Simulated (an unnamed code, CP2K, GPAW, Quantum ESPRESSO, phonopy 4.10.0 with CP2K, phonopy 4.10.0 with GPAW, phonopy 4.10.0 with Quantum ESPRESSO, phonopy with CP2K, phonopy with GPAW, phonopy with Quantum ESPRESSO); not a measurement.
**BaBe (Pm-3m): zone-centre modes from displaced atoms**

Wanted: relaxed cell and Γ modes of BaBe (Pm-3m), from more than one program.

Method: DFT PBE, scalar-relativistic, plane waves, PAW (first level), in the unnamed code.

Report form: the programs' logs are mostly left out.

The structure was built from a prototype and need not be the compound's stable phase.

**1. The starting structure**

It takes space group Pm-3m (No. 221, cubic). The conventional cell has a = 4.071 Å, b = 4.071 Å, c = 4.071 Å, α = 90.00°, β = 90.00°, γ = 90.00°. Nearest to Ba lie 8 Be at 3.53 Å. Be has 8 Ba at 3.53 Å nearest. Farther neighbours are not listed.

**2. A first look**

A cheap run with smearing and empty bands tells whether the crystal has a gap, which sets the smearing width and the k meshes later on.

File input.yaml:

```yaml
crystal:
  lattice:
    - [4.07062084, 0.0, 0.0]
    - [0.0, 4.07062084, 0.0]
    - [0.0, 0.0, 4.07062084]
  atoms:
    - { symbol: Ba, position: [0.0, 0.0, 0.0] }
    - { symbol: Be, position: [0.5, 0.5, 0.5] }
kpoints:
  mp_grid: { grid: [4, 4, 4] }
hamiltonian:
  xc: pbe
scf:
  occupations: { method: gaussian, width: 0.1 }
output:
  forces: true
  stress: true
  eigenvalues: true
```

The run is started by

```sh
dft run input.yaml --threads 2 --pin off --max-ram 5120MiB --backend cpu --events-out ev --progress --plain --runs-dir out
```

Wall time 0.39 s (2 threads of Arm Neoverse V2, shared host); peak memory 0.41 GiB.

Numbers from this step:

```
pressure          : -2.388 GPa
volume per atom   : 33.73 Å³
gap on the k-mesh : 0 eV
```

No gap opens on this mesh, so smearing is kept; the start stands at -2.4 GPa.

**3. Relaxation**

Harmonic phonons need atoms free of forces, and the cell at zero pressure is wanted, so the reference level first brings cell and atoms to rest.

input.yaml, the sections that differ from step 2:

```yaml
kpoints:
  mp_grid: { grid: [10, 10, 10] }
output:
  forces: true
  stress: true
  eigenvalues: true
  write_density: true
  write_potential: true
  elf: true
  volumetric_format: npy
relax:
  adjacent_minimum: "off"
  f_tol: 0.005
  max_steps: 80
  cell: { stress_tol: 0.05 }
# crystal, hamiltonian, scf: as in step 2
```

Elapsed: 6.5 s, on 2 threads; peak memory 0.5 GiB.

Step by step:

```csv
step,energy less that of the first step (eV),largest force component (eV/Å),pressure (GPa),volume (Å³)
1,0.0000,0.0000,-1.82,67.45
2,-0.0355,0.0000,-0.47,62.66
3,-0.0375,0.0000,0.07,61.16
4,-0.0375,0.0000,0.00,61.34
5*,-0.0373,0.0000,0.00,61.34
```

Relaxation steps marked * repeat the geometry before them on a plane-wave basis chosen anew for their cell, so energy and pressure can jump there.

The run keeps the 48 symmetry operations that it works with, so distortions that break them were not tested.

```csv
"conventional cell, symmetrised",before,after,change
a (Å),4.071,3.944,-3.1 %
b (Å),4.071,3.944,-3.1 %
c (Å),4.071,3.944,-3.1 %
volume (Å³/atom),33.73,30.67,-9.1 %
```

Final coordinates:

```xyz
2
Lattice="3.9439 0.0000 0.0000 0.0000 3.9439 0.0000 0.0000 0.0000 3.9439" Properties=species:S:1:pos:R:3 pbc="T T T"
Ba    0.0000    0.0000    0.0000
Be    1.9719    1.9719    1.9719
```

Worked out from the results:

- pressure: -0.004829 GPa
- volume per atom: 30.67 Å³

**4. Relaxation**

The search is taken up again from its last cell.

input.yaml, the sections that differ from step 3:

```yaml
crystal:
  lattice:
    - [3.9438881901, 0.0, 0.0]
    - [0.0, 3.9438881901, 0.0]
    - [0.0, 0.0, 3.9438881901]
  atoms:
    - { symbol: Ba, position: [0.0, 0.0, 0.0] }
    - { symbol: Be, position: [0.5, 0.5, 0.5] }
output:
  forces: true
  stress: true
  eigenvalues: true
# kpoints, hamiltonian, scf, relax: as in step 3
```

The job ended after 2.7 s (2 threads; peak memory 0.48 GiB).

Little changed from the start: no atom moved by 0.005 Å and no cell edge by 0.1 %.

Worked out from the results:

```yaml
pressure: -0.004830 GPa
```

**5. Tight relaxation**

Linear response wants forces and stress near zero, so the relaxation is tightened. Mesh or smearing change with it, which can move the cell a little.

input.yaml, the sections that differ from step 4:

```yaml
scf:
  occupations: { method: methfessel_paxton, width: 0.15 }
relax:
  adjacent_minimum: "off"
  f_tol: 0.001
  max_steps: 60
  cell: { stress_tol: 0.01 }
# crystal, kpoints, hamiltonian, output: as in step 4
```

Run time: 3.7 s. Hardware: 2 threads; peak memory 0.48 GiB; 7.1 s of CPU time.

Little changed from the start: no atom moved by 0.005 Å and no cell edge by 0.1 %.

Worked out from the results:

- pressure: -0.001959 GPa
- volume per atom: 30.66 Å³

The pressure is down to 0.002 GPa, small enough for phonons.

**6. Linear response in the unnamed code**

Linear response needs no supercell and no finite shift, so it serves as the reference.

File input.yaml:

```yaml
crystal:
  lattice:
    - [3.9431678573, 0.0, 0.0]
    - [0.0, 3.9431678573, 0.0]
    - [0.0, 0.0, 3.9431678573]
  atoms:
    - { symbol: Ba, position: [0.0, 0.0, 0.0] }
    - { symbol: Be, position: [0.5, 0.5, 0.5] }
kpoints:
  mp_grid: { grid: [10, 10, 10] }
hamiltonian:
  xc: pbe
scf:
  occupations: { method: fermi_dirac, width: 0.1 }
output:
  eigenvalues: true
phonons:
  method: dfpt
```

It took 9.3 s on 2 threads; peak memory 0.69 GiB.

Numbers from this step:

```yaml
sum_rule_residual_before_enforcement: 5.40e-5 eV/Å²
highest_optical_zone_centre_mode_no_lo_to_term: 247.8 cm⁻¹
lowest_optical_zone_centre_mode: 247.8 cm⁻¹
```

No LO-TO term; unit eigenvectors of the mass-weighted matrix. The modes at Γ (shares of kinetic energy by element, %):

```csv
mode,frequency (cm⁻¹),symmetry,Ba %,Be %
1,0.0,T1u,94,6
2,0.0,T1u,94,6
3,0.0,T1u,94,6
4,247.8,T1u,6,94
5,247.8,T1u,6,94
6,247.8,T1u,6,94
```

Displacements in mode 4 (247.8 cm⁻¹), the largest set to 1:
```
Ba1  0.00  0.00 -0.07
Be2  0.00  0.00  1.00
```

The lowest optical mode at Γ lies at 248 cm⁻¹.

**7. Displaced cells, GPAW PBE**

At the zone centre all cells move alike, so single atoms of the unit cell are moved, by 0.01 Å along the few directions that symmetry leaves unlike. Plane waves don't move with the atoms and converge with the cutoff; the PAW setups add fixed atomic parts.

This step: DFT PBE, scalar-relativistic, plane waves, GPAW PAW setups (GPAW 26.7.0).

File forces.py:

```python
import os
import numpy as np
from ase.io import read, write
from gpaw import GPAW, PW, FermiDirac
from glob import glob
from ase.parallel import parprint, world

def calculator(label):
    return GPAW(mode=PW(600), xc='PBE', kpts={'size': (10, 10, 10), 'gamma': True}, occupations=FermiDirac(0.1),
                convergence={'forces': 1e-4, 'density': 1e-7}, maxiter=200, txt=label + '.txt')

forces = []
for name in sorted(glob('POSCAR-*')):
    atoms = read(name, format='vasp')
    atoms.calc = calculator(name.replace('POSCAR', 'disp'))
    forces.append(atoms.get_forces())
    parprint(name, 'energy', round(atoms.get_potential_energy(), 6), 'eV  largest force', round(float(abs(forces[-1]).max()), 5), 'eV/A', flush=True)
if world.rank == 0:
    np.save('forces.npy', np.array(forces))
```

File POSCAR:

```
Ba Be
 1.0000000000000000
     3.9431678573373716   -0.0000000000000000   -0.0000000000000000
    -0.0000000000000000    3.9431678573373716   -0.0000000000000000
    -0.0000000000000000   -0.0000000000000000    3.9431678573373716
 Ba  Be 
   1   1
Direct
 -0.0000000000000000  0.0000000000000000 -0.0000000000000000
  0.5000000000000000  0.5000000000000000  0.5000000000000000
```

File displace.py:

```python
import phonopy
from phonopy.interface.calculator import read_crystal_structure, write_supercells_with_displacements

cell, info = read_crystal_structure('POSCAR', interface_mode='vasp')
ph = phonopy.Phonopy(cell, supercell_matrix=[1, 1, 1], primitive_matrix='P')
ph.generate_displacements(distance=0.01)
write_supercells_with_displacements('vasp', ph.supercell, ph.supercells_with_displacements)
ph.save('phonopy_disp.yaml')
print(len(ph.supercells_with_displacements), 'displaced supercells of', len(ph.supercell), 'atoms')
```

The run is started by

```sh
python displace.py
mpirun -n 2 gpaw python forces.py
```

The largest force component is 0.019 eV/Å.

**8. From forces to phonons, GPAW PBE**

Forces over shifts give the constants, symmetry fills in the rest, and the drift of the forces is removed so that the acoustic modes vanish at Γ.

File phonons.py:

```python
import numpy as np
import phonopy

ph = phonopy.load('phonopy_disp.yaml', produce_fc=False, is_nac=False)
f = np.load('forces.npy')
ph.forces = f - f.mean(axis=1, keepdims=True)
ph.produce_force_constants()
ph.symmetrize_force_constants()
ph.run_qpoints([[0, 0, 0]])
print('THz', np.round(ph.qpoints.frequencies[0], 3))
ph.set_irreps([0, 0, 0], degeneracy_tolerance=0.05)
ph.show_irreps()
```

The run is started by

```sh
python phonons.py
```

Numbers from this step:

* highest optical zone-centre mode (no LO-TO term): 249.8 cm⁻¹
* lowest optical zone-centre mode: 249.8 cm⁻¹

No LO-TO term; unit eigenvectors of the mass-weighted matrix. Modes at Γ, with each element's share of the kinetic energy:

```csv
mode,frequency (cm⁻¹),symmetry,Ba %,Be %
1,0.0,T1u,94,6
2,0.0,T1u,94,6
3,0.0,T1u,94,6
4,249.8,T1u,6,94
5,249.8,T1u,6,94
6,249.8,T1u,6,94
```

The highest optical mode goes from 247.8 cm⁻¹ in the first level to 249.8 cm⁻¹ in the same cell.

**9. The two compared: unnamed-code PBE and GPAW PBE 600**

Modes are matched by rank at each shared wavevector, so modes of unlike symmetry can be paired where their order differs.

Numbers from this step:

```
root-mean-square difference : 2.03 cm⁻¹
largest difference          : 2.03 cm⁻¹
```

Mode numbers are those of the first run; the acoustic modes at Γ are left out. Frequencies side by side, by row:

```csv
q (reciprocal lattice),mode,unnamed-code PBE (cm⁻¹),GPAW PBE 600 (cm⁻¹)
0 0 0,4,247.8,249.8
0 0 0,5,247.8,249.8
0 0 0,6,247.8,249.8
```

The largest difference on the solved modes is 2.0 cm⁻¹, 0.82 % of the first level's highest frequency.

**10. Forces on displaced atoms, Quantum ESPRESSO PBE**

Plane waves with PseudoDojo NC potentials: the basis doesn't move with the atoms and converges with the cutoff.

This step: DFT PBE, scalar-relativistic, plane waves, PseudoDojo norm-conserving pseudopotentials (Quantum ESPRESSO 7.5).

File forces.py:

```python
import os
import numpy as np
from ase.io import read, write
from ase.calculators.espresso import Espresso, EspressoProfile
from glob import glob

def calculator(label):
    return Espresso(profile=EspressoProfile(command='mpirun -n 2 pw.x -nk 2', pseudo_dir=os.path.abspath('pseudo')), directory=label,
                    pseudopotentials={'Ba': 'Ba.upf', 'Be': 'Be.upf'}, kpts=(10, 10, 10),
                    input_data=dict(ecutwfc=76.0, ecutrho=304.0, occupations='smearing', smearing='fd', degauss=0.00735, conv_thr=1e-10,
                                    mixing_beta=0.7, electron_maxstep=200, tprnfor=True, tstress=False))

forces = []
for name in sorted(glob('POSCAR-*')):
    atoms = read(name, format='vasp')
    atoms.calc = calculator(name.replace('POSCAR', 'disp'))
    forces.append(atoms.get_forces())
    print(name, 'energy', round(atoms.get_potential_energy(), 6), 'eV  largest force', round(float(abs(forces[-1]).max()), 5), 'eV/A', flush=True)
np.save('forces.npy', np.array(forces))
```

POSCAR is that of step 7.

displace.py is that of step 7.

The run is started by

```sh
python displace.py
python forces.py
```

The largest force component is 0.019 eV/Å.

**11. From forces to phonons, Quantum ESPRESSO PBE**

phonons.py is that of step 8.

The run is started by

```sh
python phonons.py
```

Numbers from this step:

```
highest optical zone-centre mode (no LO-TO term) : 247.7 cm⁻¹
lowest optical zone-centre mode                  : 247.7 cm⁻¹
```

No LO-TO term; unit eigenvectors of the mass-weighted matrix. Modes at Γ, with each element's share of the kinetic energy:

```csv
mode,frequency (cm⁻¹),symmetry,Ba %,Be %
1,0.0,T1u,94,6
2,0.0,T1u,94,6
3,0.0,T1u,94,6
4,247.7,T1u,6,94
5,247.7,T1u,6,94
6,247.7,T1u,6,94
```

The highest optical mode goes from 247.8 cm⁻¹ in the first level to 247.7 cm⁻¹ in the same cell.

**12. Side by side: unnamed-code PBE and Quantum ESPRESSO PBE PseudoDojo 76**

Modes are paired by rank here, not by symmetry.

Worked out from the results:

- root-mean-square difference: 0.1 cm⁻¹
- largest difference: 0.1 cm⁻¹

Mode numbers are those of the first run; the acoustic modes at Γ are left out. Frequencies side by side, by row:

```csv
q (reciprocal lattice),mode,unnamed-code PBE (cm⁻¹),Quantum ESPRESSO PBE PseudoDojo 76 (cm⁻¹)
0 0 0,4,247.8,247.7
0 0 0,5,247.8,247.7
0 0 0,6,247.8,247.7
```

The largest difference on the solved modes is 0.10 cm⁻¹, 0.040 % of the first level's highest frequency.

**13. Displaced cells, CP2K GFN1-xTB**

Extended tight binding keeps a minimal basis and fitted matrix elements, to save cost against DFT; its parameters were fitted to molecules.

This step: GFN1-xTB tight binding, periodic (CP2K 2026.2).

File forces.py:

```python
import os
import numpy as np
from ase.io import read, write
from ase.calculators.cp2k import CP2K
from glob import glob

INP = '''&FORCE_EVAL
 &DFT
  &QS
   METHOD xTB
   EPS_DEFAULT 1E-12
   &XTB
    GFN_TYPE 1
    DO_EWALD T
    CHECK_ATOMIC_CHARGES F
   &END
  &END
  &POISSON
   &EWALD
    EWALD_TYPE SPME
    ALPHA 1.0
    GMAX 75
   &END
  &END
  &KPOINTS
   SCHEME MONKHORST-PACK 10 10 10
   GAMMA_CENTERED T
  &END
  &SCF
   EPS_SCF 1E-6
   SCF_GUESS ATOMIC
   ADDED_MOS 8
   &DIAGONALIZATION
   &END
   &MIXING
    METHOD BROYDEN_MIXING
    ALPHA 0.2
    NBUFFER 10
   &END
   &SMEAR
    METHOD FERMI_DIRAC
    ELECTRONIC_TEMPERATURE 1160
   &END
  &END
 &END
&END'''

def calculator(label):
    return CP2K(command='mpirun -n 2 cp2k.psmp -s', label=label, xc=None, basis_set=None, basis_set_file=None, potential_file=None,
                pseudo_potential=None, cutoff=None, max_scf=200, poisson_solver=None, stress_tensor=False, print_level='MEDIUM', inp=INP)

forces = []
for name in sorted(glob('POSCAR-*')):
    atoms = read(name, format='vasp')
    atoms.calc = calculator(name.replace('POSCAR', 'disp'))
    forces.append(atoms.get_forces())
    print(name, 'energy', round(atoms.get_potential_energy(), 6), 'eV  largest force', round(float(abs(forces[-1]).max()), 5), 'eV/A', flush=True)
    atoms.calc.close()
np.save('forces.npy', np.array(forces))
```

POSCAR is that of step 10.

Edit displace.py of step 10 so:

```diff
@@ -5,3 +5,3 @@
 ph = phonopy.Phonopy(cell, supercell_matrix=[1, 1, 1], primitive_matrix='P')
-ph.generate_displacements(distance=0.01)
+ph.generate_displacements(distance=0.03)
 write_supercells_with_displacements('vasp', ph.supercell, ph.supercells_with_displacements)
```

The run is started by

```sh
python displace.py
python forces.py
```

The largest force component is 0.0095 eV/Å.

**14. From forces to phonons, CP2K GFN1-xTB**

phonons.py is that of step 11.

The run is started by

```sh
python phonons.py
```

Numbers from this step:

| Item | Value |
| --- | --- |
| highest optical zone-centre mode (no LO-TO term) | 100.7 cm⁻¹ |
| lowest optical zone-centre mode | 100.7 cm⁻¹ |

No LO-TO term; unit eigenvectors of the mass-weighted matrix. The modes at Γ (shares of kinetic energy by element, %):

```csv
mode,frequency (cm⁻¹),symmetry,Ba %,Be %
1,0.0,T1u,94,6
2,0.0,T1u,94,6
3,0.0,T1u,94,6
4,100.7,T1u,6,94
5,100.7,T1u,6,94
6,100.7,T1u,6,94
```

The highest optical mode goes from 248 cm⁻¹ in the first level to 101 cm⁻¹ in the same cell, which was relaxed with PBE and not with GFN1-xTB.

**15. The two compared: unnamed-code PBE and CP2K GFN1-xTB**

Worked out from the results:

| Item | Value |
| --- | --- |
| root-mean-square difference | 147.1 cm⁻¹ |
| largest difference | 147.1 cm⁻¹ |

Optical modes, paired by symmetry label. Frequencies side by side, by row:

```csv
q (reciprocal lattice),mode,unnamed-code PBE (cm⁻¹),CP2K GFN1-xTB (cm⁻¹)
0 0 0,4,247.8,100.7
0 0 0,5,247.8,100.7
0 0 0,6,247.8,100.7
```

The largest difference on the solved modes is 147.1 cm⁻¹, 59 % of the first level's highest frequency, on a mode that goes from 248 to 101 cm⁻¹.

**16. All levels side by side**

Results are set side by side.

Optical modes at the zone centre, no LO-TO term. Levels:

```csv
level,volume (Å³/atom),highest (cm⁻¹),median (cm⁻¹),lowest optical (cm⁻¹),imaginary modes,CPU time (s)
unnamed-code PBE,30.66,247.8,247.8,247.8,0,18.2
GPAW PBE 600,30.66,249.8,249.8,249.8,0,-
Quantum ESPRESSO PBE PseudoDojo 76,30.66,247.7,247.7,247.7,0,-
CP2K GFN1-xTB,30.66,100.7,100.7,100.7,0,-
```

The highest mode spans 100.7 to 249.8 cm⁻¹ over the rows.

**17. Results**

| Property | Result |
| --- | --- |
| space group after relaxation | Pm-3m |
| volume per atom | 30.7 Å³ |
| highest and lowest optical mode, unnamed-code PBE | 248 and 248 cm⁻¹ |
| highest and lowest optical mode, GPAW PBE 600 | 250 and 250 cm⁻¹ |
| highest and lowest optical mode, Quantum ESPRESSO PBE PseudoDojo 76 | 248 and 248 cm⁻¹ |
| highest and lowest optical mode, CP2K GFN1-xTB | 101 and 101 cm⁻¹ |
| highest optical zone-centre mode (no LO-TO term) (first level) | 247.8 cm⁻¹ |

**Reading.** With unnamed-code PBE the optical modes of BaBe at the zone centre lie at 248 cm⁻¹, so it is stable at Γ. In the first level's cell, Quantum ESPRESSO PBE PseudoDojo 76 misses unnamed-code PBE by 0.040 %, and CP2K GFN1-xTB, the farthest of those kept, misses it by 59 % of its highest frequency (root mean square). Of the further levels GPAW PBE 600 and Quantum ESPRESSO PBE PseudoDojo 76 stand closest, 0.86 % apart by the same measure. Where modes are paired by rank, a crossing of modes can hide larger changes than these shares show. Run on this crystal but set aside and not shown: SIESTA PBE DZP (a grid too coarse for forces; it missed the first level by 13 % in the root mean square). No row of the table has an imaginary mode at the zone centre; other wavevectors were not solved. Fitted and semiempirical models are trusted only near the systems that they were fitted to. These are harmonic frequencies at zero temperature: anharmonic shifts and linewidths and thermal expansion are left out. Spin-orbit coupling is left out, which can matter for the heavy elements here. In a metal the frequencies hang on the k mesh and the smearing, most of all near Kohn anomalies. The structure is a hypothetical one, built on a prototype. The electrons are smeared by 0.0999611 and 0.1 eV in the forces, which acts like an electron temperature; in a metal or semimetal, modes can move by several per cent with it and with the k mesh.

[Host names and launcher messages were left out of these logs when they were recorded.]

[Logs are printed without paths, hosts, clocks, repeated set-up lines and the standing remarks that a program may print on its own settings, such as how far it seeks lower states.]

[Hosts, paths, dates, database ids (printed as entryN), source tags and the programs' standing remarks are cut or masked in the printed files.]
